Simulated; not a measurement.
**Transmission past a defect: GaP wire along [110], 2 atoms a period, H-terminated, vacancy of one edge or surface Ga**

Wanted: the relaxed defect and the transmission past it, beside the channels of the perfect wire.

Program: an electronic-structure code. Level of theory: DFT PBE, plane waves, PAW; relaxation of a wire's period, in the first sound run; inputs show where later runs differ. Results are calculated unless marked as measured.

**1. The structure**

The cell holds 6 atoms: 4 H, 1 Ga and 1 P. Its edges and angles: a = 9.915 Å, b = 9.380 Å, c = 3.896 Å, α = 90.0°, β = 90.0°, γ = 90.0°. Vacuum lies along a and b. The structure's axis is c.

**2. The relaxed wire**

Band widths follow the bond lengths, so the wire is relaxed first. The atoms and the third cell vector are free; the box across stays fixed as vacuum. A Fermi-Dirac smearing is set since the result may be a metal. The pressure printed is a third of the stress's trace over the whole box, vacuum included; only the stress along the axis is relaxed.

The input, input.yaml:

```yaml
crystal:
  lattice:
    - [9.915, 0.0, 0.0]
    - [0.0, 9.38, 0.0]
    - [0.0, 0.0, 3.8961583643]
  atoms:
    - { symbol: H, position: [0.342914776, 0.362473348, 0.0] }
    - { symbol: Ga, position: [0.434918147, 0.500006887, 0.0] }
    - { symbol: P, position: [0.57384906, 0.500006887, 0.5] }
    - { symbol: H, position: [0.657117933, 0.375530329, 0.5] }
    - { symbol: H, position: [0.657117933, 0.624483444, 0.5] }
    - { symbol: H, position: [0.342914776, 0.637540426, 0.0] }
kpoints:
  mp_grid: { grid: [1, 1, 21] }
scf:
  occupations: { method: fermi_dirac, width: 0.05 }
hamiltonian:
  xc: pbe
relax:
  cell: { fix: [a, b, alpha, beta, gamma] }
  max_steps: 60
```

The run is started by

```bash
$ dft run input.yaml --threads 4 --pin off --max-ram 16384MiB --backend cpu --events-out ev --progress --plain --runs-dir out
```

Numbers of over 12 decimals in the logs are rounded to 6 here.

The program printed:

```text
Engine: dft, aarch64-unknown-linux-gnu
Pseudopotentials: kind: paw
Pseudopotential: H, paw, valence charge 1, recommended cutoff 420 eV (normal), H.paw
Pseudopotential: Ga, paw, valence charge 13, recommended cutoff 420 eV (normal), Ga.paw
Pseudopotential: P, paw, valence charge 5, recommended cutoff 420 eV (normal), P.paw
Functional definition: PBE
  parameter kappa = 0.804
  parameter beta = 0.066725
  exchange = pbe_x(kappa = kappa, mu = beta*pi^2/3)
  correlation = pbe_c(beta = beta)
Crystal: 6 atoms, lattice volume = 362.353 Å³
Basis set: ecut = 420 eV, 7107 PW (Γ), exchange–correlation on 144×128×54 points (8 copies of the dense FFT grid, shifted against one another)
Bands: 17, of which v1, the nominal top of the filled ones, is band 11 counted from 1 (10 counted from 0)
Symmetry: 4 space group operations
Space group: Pmm2 (ITA 25), of the structure as read, at distance tolerance 7.1e-5 Å
k-points: 11 of 21
Non-local potential: H, projectors of the file, l = 0: 2, l = 1: 1
Non-local potential: Ga, projectors of the file, l = 0: 2, l = 1: 2, l = 2: 3, l = 3: 1
Non-local potential: P, projectors of the file, l = 0: 2, l = 1: 2, l = 2: 2
PAW form: soft (Blöchl's): semilocal exchange-correlation on the pseudo side does not see the compensation charge
PAW one-centre angular grid: H, 110 points (default); XC on 64 Gauss nodes
PAW one-centre angular grid: Ga, 590 points (default); XC on 64 Gauss nodes
PAW one-centre angular grid: P, 110 points (default); XC on 64 Gauss nodes
Initial density: superposition of atomic densities (neutral atoms: chi_scale 0, normalization atom), corrected by the library's trained network
Initial wavefunctions: pseudopotential atomic-orbital guess
Functional: x = pbe(κ = 0.804, μ = 0.219515), c = pbe(β = 0.066725)
SCF iter   1: F=—  HF=-4602.024666 eV  |F-HF|=—  |Δ(HF+E_count)|=         —  Δρ=2.18e-3  dr2=6.41e-2  ethr=1.77e-3  ⟨swp⟩=7.4  Hψ=1316  notcnv=0
preconditioner: auto → Resta (q_TF=auto, 1.710 Å⁻¹)  ε∞=1.4  [insulator: Δε(μ)=3.997 eV  Ē_g=13.673 eV  σ=0.050 eV  W_gap=1.00  n_scr=22 (ndim 8)  ℏωp=9.1 eV  f_vac=0.697  D(μ)=0.00/eV (n_scr^D=0)  ε∞_Penn≈1.4  vacuum switching on, ρ_ref=1.4e-2 e/Å³]
SCF iter   2: F=—  HF=-4602.010563 eV  |F-HF|=—  |Δ(HF+E_count)|=   1.41e-2  Δρ=9.12e-4  dr2=4.55e-3  ethr=2.92e-4  ⟨swp⟩=3.8  Hψ=462  notcnv=0  defer=12
SCF iter   3: F=—  HF=-4602.011559 eV  |F-HF|=—  |Δ(HF+E_count)|=   9.97e-4  Δρ=3.64e-4  dr2=7.63e-4  ethr=2.07e-5  ⟨swp⟩=2.0  Hψ=350  notcnv=0  defer=12
SCF iter   4: F=—  HF=-4602.012329 eV  |F-HF|=—  |Δ(HF+E_count)|=   7.69e-4  Δρ=1.89e-4  dr2=1.86e-4  ethr=3.47e-6  ⟨swp⟩=2.0  Hψ=334  notcnv=0  defer=12
SCF iter   5: F=—  HF=-4602.012500 eV  |F-HF|=—  |Δ(HF+E_count)|=   1.71e-4  Δρ=4.02e-5  dr2=7.96e-6  ethr=8.44e-7  ⟨swp⟩=2.0  Hψ=331  notcnv=0  defer=12
SCF iter   6: F=—  HF=-4602.012512 eV  |F-HF|=—  |Δ(HF+E_count)|=   1.27e-5  Δρ=9.37e-6  dr2=3.57e-7  ethr=3.62e-8  ⟨swp⟩=2.0  Hψ=241  notcnv=0  defer=12
SCF iter   7: F=-4602.012513 eV  HF=-4602.012513 eV  |F-HF|=2.62e-8  |Δ(HF+E_count)|=   3.27e-7  Δρ=2.35e-6  dr2=1.54e-8  ethr=4.55e-10  ⟨swp⟩=5.0  Hψ=643  notcnv=0
SCF 1 converged in 7 iterations: F = -4602.012513 eV  dr2 = 1.54e-8
  greatest PAW one-centre occupation: 0.994 electrons in one spin orbital (limit 2), on the Ga atom at site 1 (counted from 0), in its partial waves of l = 2
relax step   1: F+E_penalty+E_count = -4602.01251263 eV  Δ(F+E_penalty+E_count) = +0.000e0 eV  max|allowed force component| = 7.900e-1 eV/Å  Δτ_max = 0.0000 Å  P = -0.145 GPa  Ω = 362.353 Å³  fix = [a, b, alpha, beta, gamma]  reactions: a -0.156, b -0.424 GPa  (7 SCF iters, dr2 threshold 1.00e-7 eV, accepted)
Crystal: 6 atoms, lattice volume = 363.922 Å³
Basis set: ecut = 420 eV, 7147 PW (Γ), exchange–correlation on 144×128×54 points (8 copies of the dense FFT grid, shifted against one another)
Initial density: handed on by an earlier stage of this run
Initial wavefunctions: those handed on with the density
iter 1 solved again at ethr=6.55e-4 eV; its pass at ethr=3.10e-3 eV (dr2=1.44e-1 eV) is discarded
SCF iter   1: F=—  HF=-4602.170932 eV  |F-HF|=—  |Δ(HF+E_count)|=         —  Δρ=6.49e-3  dr2=1.47e-1  ethr=6.55e-4  ⟨swp⟩=1.3  Hψ=1323  notcnv=0
preconditioner: auto → Resta (q_TF=auto, 1.709 Å⁻¹)  ε∞=1.4  [insulator: Δε(μ)=4.142 eV  Ē_g=13.621 eV  σ=0.050 eV  W_gap=1.00  n_scr=22 (ndim 8)  ℏωp=9.1 eV  f_vac=0.701  D(μ)=0.00/eV (n_scr^D=0)  ε∞_Penn≈1.4  vacuum switching on, ρ_ref=1.3e-2 e/Å³]
SCF iter   2: F=—  HF=-4602.136848 eV  |F-HF|=—  |Δ(HF+E_count)|=   3.41e-2  Δρ=3.15e-3  dr2=1.77e-2  ethr=6.55e-4  ⟨swp⟩=3.7  Hψ=369  notcnv=0
SCF iter   3: F=—  HF=-4602.136440 eV  |F-HF|=—  |Δ(HF+E_count)|=   4.08e-4  Δρ=1.05e-3  dr2=2.14e-3  ethr=8.04e-5  ⟨swp⟩=3.4  Hψ=451  notcnv=0  defer=14
SCF iter   4: F=—  HF=-4602.136644 eV  |F-HF|=—  |Δ(HF+E_count)|=   2.04e-4  Δρ=2.49e-4  dr2=1.46e-4  ethr=9.74e-6  ⟨swp⟩=2.0  Hψ=293  notcnv=0  defer=14
SCF iter   5: F=—  HF=-4602.136609 eV  |F-HF|=—  |Δ(HF+E_count)|=   3.46e-5  Δρ=7.81e-5  dr2=1.64e-5  ethr=6.64e-7  ⟨swp⟩=2.0  Hψ=293  notcnv=0  defer=14
SCF iter   6: F=—  HF=-4602.136614 eV  |F-HF|=—  |Δ(HF+E_count)|=   4.57e-6  Δρ=1.50e-5  dr2=7.62e-7  ethr=7.47e-8  ⟨swp⟩=2.2  Hψ=293  notcnv=0  defer=14
SCF iter   7: F=-4602.136614 eV  HF=-4602.136614 eV  |F-HF|=7.05e-9  |Δ(HF+E_count)|=   4.36e-7  Δρ=1.83e-6  dr2=8.32e-9  ethr=2.73e-9  ⟨swp⟩=5.0  Hψ=572  notcnv=0
SCF 2 converged in 7 iterations: F = -4602.136614 eV  dr2 = 8.32e-9
relax step   2: F+E_penalty+E_count = -4602.13661420 eV  Δ(F+E_penalty+E_count) = -1.241e-1 eV  max|allowed force component| = 5.792e-1 eV/Å  Δτ_max = 0.1509 Å  P = -0.128 GPa  Ω = 363.922 Å³  energy of the carried Pulay correction = -2.471e-4 eV  fix = [a, b, alpha, beta, gamma]  reactions: a -0.210, b -0.472 GPa  (7 SCF iters, dr2 threshold 6.00e-7 eV, accepted)
Crystal: 6 atoms, lattice volume = 365.601 Å³
Basis set: ecut = 420 eV, 7171 PW (Γ), exchange–correlation on 144×128×54 points (8 copies of the dense FFT grid, shifted against one another)
iter 1 solved again at ethr=2.83e-5 eV; its pass at ethr=3.10e-3 eV (dr2=6.22e-3 eV) is discarded
SCF iter   1: F=—  HF=-4602.157568 eV  |F-HF|=—  |Δ(HF+E_count)|=         —  Δρ=1.55e-3  dr2=7.12e-3  ethr=2.83e-5  ⟨swp⟩=2.7  Hψ=1271  notcnv=0
preconditioner: auto → Resta (q_TF=auto, 1.708 Å⁻¹)  ε∞=1.4  [insulator: Δε(μ)=4.053 eV  Ē_g=13.761 eV  σ=0.050 eV  W_gap=1.00  n_scr=22 (ndim 8)  ℏωp=9.1 eV  f_vac=0.701  D(μ)=0.00/eV (n_scr^D=0)  ε∞_Penn≈1.4  vacuum switching on, ρ_ref=1.4e-2 e/Å³]
SCF iter   2: F=—  HF=-4602.155939 eV  |F-HF|=—  |Δ(HF+E_count)|=   1.63e-3  Δρ=7.30e-4  dr2=9.49e-4  ethr=2.83e-5  ⟨swp⟩=2.0  Hψ=275  notcnv=0
SCF iter   3: F=—  HF=-4602.155891 eV  |F-HF|=—  |Δ(HF+E_count)|=   4.80e-5  Δρ=1.94e-4  dr2=1.08e-4  ethr=4.32e-6  ⟨swp⟩=2.5  Hψ=311  notcnv=0
SCF iter   4: F=—  HF=-4602.155863 eV  |F-HF|=—  |Δ(HF+E_count)|=   2.79e-5  Δρ=5.65e-5  dr2=6.96e-6  ethr=4.90e-7  ⟨swp⟩=2.0  Hψ=308  notcnv=0
SCF iter   5: F=—  HF=-4602.155863 eV  |F-HF|=—  |Δ(HF+E_count)|=   4.85e-8  Δρ=1.76e-5  dr2=7.03e-7  ethr=3.16e-8  ⟨swp⟩=2.0  Hψ=312  notcnv=0
SCF iter   6: F=-4602.155863 eV  HF=-4602.155863 eV  |F-HF|=1.48e-8  |Δ(HF+E_count)|=   2.93e-7  Δρ=3.24e-6  dr2=3.49e-8  ethr=2.73e-9  ⟨swp⟩=5.0  Hψ=619  notcnv=0
SCF 3 converged in 6 iterations: F = -4602.155863 eV  dr2 = 3.49e-8
relax step   3: F+E_penalty+E_count = -4602.15586317 eV  Δ(F+E_penalty+E_count) = -1.925e-2 eV  max|allowed force component| = 8.604e-2 eV/Å  Δτ_max = 0.0390 Å  P = +0.054 GPa  Ω = 365.601 Å³  energy of the carried Pulay correction = -5.105e-4 eV  fix = [a, b, alpha, beta, gamma]  reactions: a +0.003, b -0.002 GPa  (6 SCF iters, dr2 threshold 6.00e-7 eV, accepted)
[...]
relax step   4: F+E_penalty+E_count = -4602.15694887 eV  Δ(F+E_penalty+E_count) = -1.086e-3 eV  max|allowed force component| = 1.668e-2 eV/Å  Δτ_max = 0.0035 Å  P = +0.033 GPa  Ω = 366.996 Å³  energy of the carried Pulay correction = -7.284e-4 eV  fix = [a, b, alpha, beta, gamma]  reactions: a -0.008, b +0.026 GPa  (4 SCF iters, dr2 threshold 4.63e-7 eV, accepted)
[...]
relax step   5: F+E_penalty+E_count = -4602.15713865 eV  Δ(F+E_penalty+E_count) = -1.898e-4 eV  max|allowed force component| = 7.609e-3 eV/Å  Δτ_max = 0.0065 Å  P = +0.008 GPa  Ω = 368.865 Å³  energy of the carried Pulay correction = -1.019e-3 eV  fix = [a, b, alpha, beta, gamma]  reactions: a -0.004, b +0.020 GPa  (6 SCF iters, dr2 threshold 1.74e-8 eV, accepted)
Initial wavefunctions: pseudopotential atomic-orbital guess (no wavefunctions were taken with the density)
iter 1 solved again at ethr=1.99e-6 eV; its pass at ethr=3.10e-3 eV (dr2=4.37e-4 eV) is discarded
SCF iter   1: F=—  HF=-4602.153386 eV  |F-HF|=—  |Δ(HF+E_count)|=         —  Δρ=1.34e-4  dr2=1.70e-6  ethr=1.99e-6  ⟨swp⟩=3.5  Hψ=1836  notcnv=0
eigensolver tolerance schedule: the retry pair's looser diagonalisation over-reported the residual by 256.32 of it (diagonalisation noise at 0.20 of the residual, at the tolerance the schedule requests for it); recorded, not acted on — ethr = c·dr2/N_el stays at c = 1.0e-1
preconditioner: auto → Resta (q_TF=auto, 1.705 Å⁻¹)  ε∞=1.4  [insulator: Δε(μ)=4.007 eV  Ē_g=13.711 eV  σ=0.050 eV  W_gap=1.00  n_scr=22 (ndim 8)  ℏωp=9.1 eV  f_vac=0.702  D(μ)=0.00/eV (n_scr^D=0)  ε∞_Penn≈1.4  vacuum switching on, ρ_ref=1.4e-2 e/Å³]
SCF iter   2: F=—  HF=-4602.156682 eV  |F-HF|=—  |Δ(HF+E_count)|=   3.30e-3  Δρ=6.74e-5  dr2=4.77e-7  ethr=7.72e-9  ⟨swp⟩=2.9  Hψ=381  notcnv=0
SCF iter   3: F=—  HF=-4602.158309 eV  |F-HF|=—  |Δ(HF+E_count)|=   1.63e-3  Δρ=7.43e-6  dr2=1.72e-7  ethr=2.17e-9  ⟨swp⟩=2.8  Hψ=378  notcnv=0
SCF iter   4: F=—  HF=-4602.158332 eV  |F-HF|=—  |Δ(HF+E_count)|=   2.24e-5  Δρ=2.06e-6  dr2=2.42e-8  ethr=7.83e-10  ⟨swp⟩=2.0  Hψ=308  notcnv=0
SCF iter   5: F=—  HF=-4602.158333 eV  |F-HF|=—  |Δ(HF+E_count)|=   1.72e-6  Δρ=9.80e-7  dr2=1.35e-9  ethr=1.10e-10  ⟨swp⟩=2.0  Hψ=242  notcnv=0
SCF iter   6: F=—  HF=-4602.158334 eV  |F-HF|=—  |Δ(HF+E_count)|=   9.35e-7  Δρ=1.87e-7  dr2=1.76e-10  ethr=6.13e-12  ⟨swp⟩=2.7  Hψ=316  notcnv=0
SCF iter   7: F=-4602.158334 eV  HF=-4602.158334 eV  |F-HF|=2.01e-10  |Δ(HF+E_count)|=   4.49e-9  Δρ=5.26e-8  dr2=1.12e-11  ethr=1.00e-12  ⟨swp⟩=5.5  Hψ=632  notcnv=0
SCF 6 converged in 7 iterations: F = -4602.158334 eV  dr2 = 1.12e-11
relax step   6: F+E_penalty+E_count = -4602.15833420 eV  Δ(F+E_penalty+E_count) = -1.196e-3 eV  max|allowed force component| = 7.430e-3 eV/Å  Δτ_max = 0.0000 Å  P = +0.011 GPa  Ω = 368.865 Å³  fix = [a, b, alpha, beta, gamma]  reactions: a -0.002, b +0.020 GPa  stress off target by 1.58e-2 GPa on what of the cell is left free  SCF on the basis re-selected at this cell (its energy is not comparable with the rows above)  (7 SCF iters)
basis re-selected at this cell: Δ(F+E_penalty+E_count) = -1.196e-3 eV, ΔP = +0.003 GPa vs the last step (what re-selecting the basis moved, of the pressure what is left beyond the Pulay correction that the steps carried, after the strain that the cell walked since its last selection, with what the two solves' SCF thresholds leave and, on support functions, any second-order correction that the steps lacked; it is no m [...]
SCF converged after 7 iterations
Free energy (F): -4602.158334 eV
Harris-Foulkes:  -4602.158334 eV  (|F-HF|=2.01e-10)
Internal energy: -4602.158334 eV  (E = F + TS)
E sigma→0 (E₀):  -4602.158334 eV
Fermi energy:    -2.671062 eV
--- Per-component energies (eV) ---
  E_band       = -274.279747
  E_kinetic    = 237.909444
  E_local      = -4905.157821  (includes V_loc(G=0)·N_el)
  E_nonlocal   = 463.910103
  E_hartree    = 2255.723038
  E_xc         = -165.049412
  E_vxc        = -162.929355  (∫ρ·V_xc dr)
  E_paw        = -2559.241151  (= ΣΔE_a)
  E_vpaw       = -419.453241  (= ΣTr[D̂ρ^β])
  E_aug_tail   = -0.004915  (compensation charges beyond the density's cutoff)
  E_ewald      = 69.752379
  E_smearing   = -0.000000  (= −TS)
  E_closure    = -0.000000  (closes the sum)
  Σ components = -4602.158334   (vs F -4602.158334, Δ=0.00e0)
--- Forces (eV/Å), atoms counted from 1 ---
  atom   1  H     -0.00535594    -0.00248725     0.00000000
  atom   2  Ga     0.00266886    -0.00000000    -0.00000000
  atom   3  P     -0.00681806    -0.00000000     0.00000000
  atom   4  H      0.00742965    -0.00490763    -0.00000000
  atom   5  H      0.00742965     0.00490763    -0.00000000
  atom   6  H     -0.00535594     0.00248725     0.00000000
  max |Σ_I F_I| component: 1.78e-6 eV/Å
--- Stress (GPa, compression-positive) ---
       -0.001944       0.000000      -0.000000
        0.000000       0.020209       0.000000
       -0.000000       0.000000       0.015763
  P = ⅓ Tr σ = 0.0113 GPa (0.113 kbar)
--- Relaxed structure (5 steps of the walk, 5 accepted, 1 SCFs on fresh bases) ---
  F+E_penalty+E_count = -4602.15833420 eV   max|allowed force component| = 7.430e-3 eV/Å   (the final SCF, on the basis selected at the relaxed cell)
  cell:  # Å, volume = 368.8645 Å³
    - [9.915, 0, 0]
    - [0, 9.38, 0]
    - [0, 0, 3.966170]
  atoms:
    - { symbol: H, position: [0.352264, 0.353035, -1.3207143919189912e-18] }
    - { symbol: Ga, position: [0.425829, 0.500000, 1.2839676329333473e-18] }
    - { symbol: P, position: [0.564082, 0.500000, 0.500000] }
    - { symbol: H, position: [0.657197, 0.385147, 0.500000] }
    - { symbol: H, position: [0.657197, 0.614853, 0.500000] }
    - { symbol: H, position: [0.352264, 0.646965, -1.3207143919189848e-18] }
```

It took 11 s on 4 threads of Arm Neoverse V1, shared host; peak memory 0.56 GiB; 41 s of CPU time.

Step by step:

| step | energy less that of the first step (eV) | largest force component (eV/Å) | pressure (GPa) | volume (Å³) |
| --- | --- | --- | --- | --- |
| 1 | 0.0000 | 0.7900 | -0.15 | 362.35 |
| 2 | -0.1241 | 0.5792 | -0.13 | 363.92 |
| 3 | -0.1434 | 0.0860 | 0.05 | 365.60 |
| 4 | -0.1444 | 0.0167 | 0.03 | 367.00 |
| 5 | -0.1446 | 0.0076 | 0.01 | 368.86 |
| 6* | -0.1458 | 0.0074 | 0.01 | 368.86 |

Relaxation steps marked * repeat the geometry before them on a plane-wave basis chosen anew for their cell, so energy and pressure can jump there.

The run keeps the 4 symmetry operations that it works with, so distortions that break them were not tested.

| cell as run | before | after | change |
| --- | --- | --- | --- |
| c (Å) | 3.896 | 3.966 | +1.8 % |

The atoms that moved most (Å, along periodic axes as changes of fractional coordinates times the final cell, across vacuum about the mean position):

| atom | dx | dy | dz | length |
| --- | --- | --- | --- | --- |
| H1 | 0.093 | -0.088 | 0.000 | 0.128 |
| H6 | 0.093 | 0.088 | 0.000 | 0.128 |
| P3 | -0.097 | 0.000 | 0.000 | 0.097 |
| H4 | 0.001 | 0.090 | 0.000 | 0.090 |
| H5 | 0.001 | -0.090 | 0.000 | 0.090 |
| Ga2 | -0.090 | 0.000 | 0.000 | 0.090 |

The relaxed structure:

```cif
data_structure
_symmetry_space_group_name_H-M 'P 1'
_symmetry_Int_Tables_number 1
_cell_length_a 9.9150
_cell_length_b 9.3800
_cell_length_c 3.9662
_cell_angle_alpha 90.000
_cell_angle_beta 90.000
_cell_angle_gamma 90.000
_cell_volume 368.86
loop_
_atom_site_label
_atom_site_type_symbol
_atom_site_fract_x
_atom_site_fract_y
_atom_site_fract_z
_atom_site_occupancy
H1 H 0.35226 0.35304 0.00000 1
Ga2 Ga 0.42583 0.50000 0.00000 1
P3 P 0.56408 0.50000 0.50000 1
H4 H 0.65720 0.38515 0.50000 1
H5 H 0.65720 0.61485 0.50000 1
H6 H 0.35226 0.64696 0.00000 1
```

This step gave:

| Property | Result |
| --- | --- |
| cell length along the wire | 3.966 Å |

The cell's length comes to 3.966 Å with spin left out.

[end of part 1 of 4]

[Logs are printed without paths, hosts, clocks, repeated set-up lines and the standing remarks that a program may print on its own settings, such as how far it seeks lower states.]

[Hosts, paths, dates, database ids (printed as entryN), source tags and the programs' standing remarks are cut or masked in the printed files.]
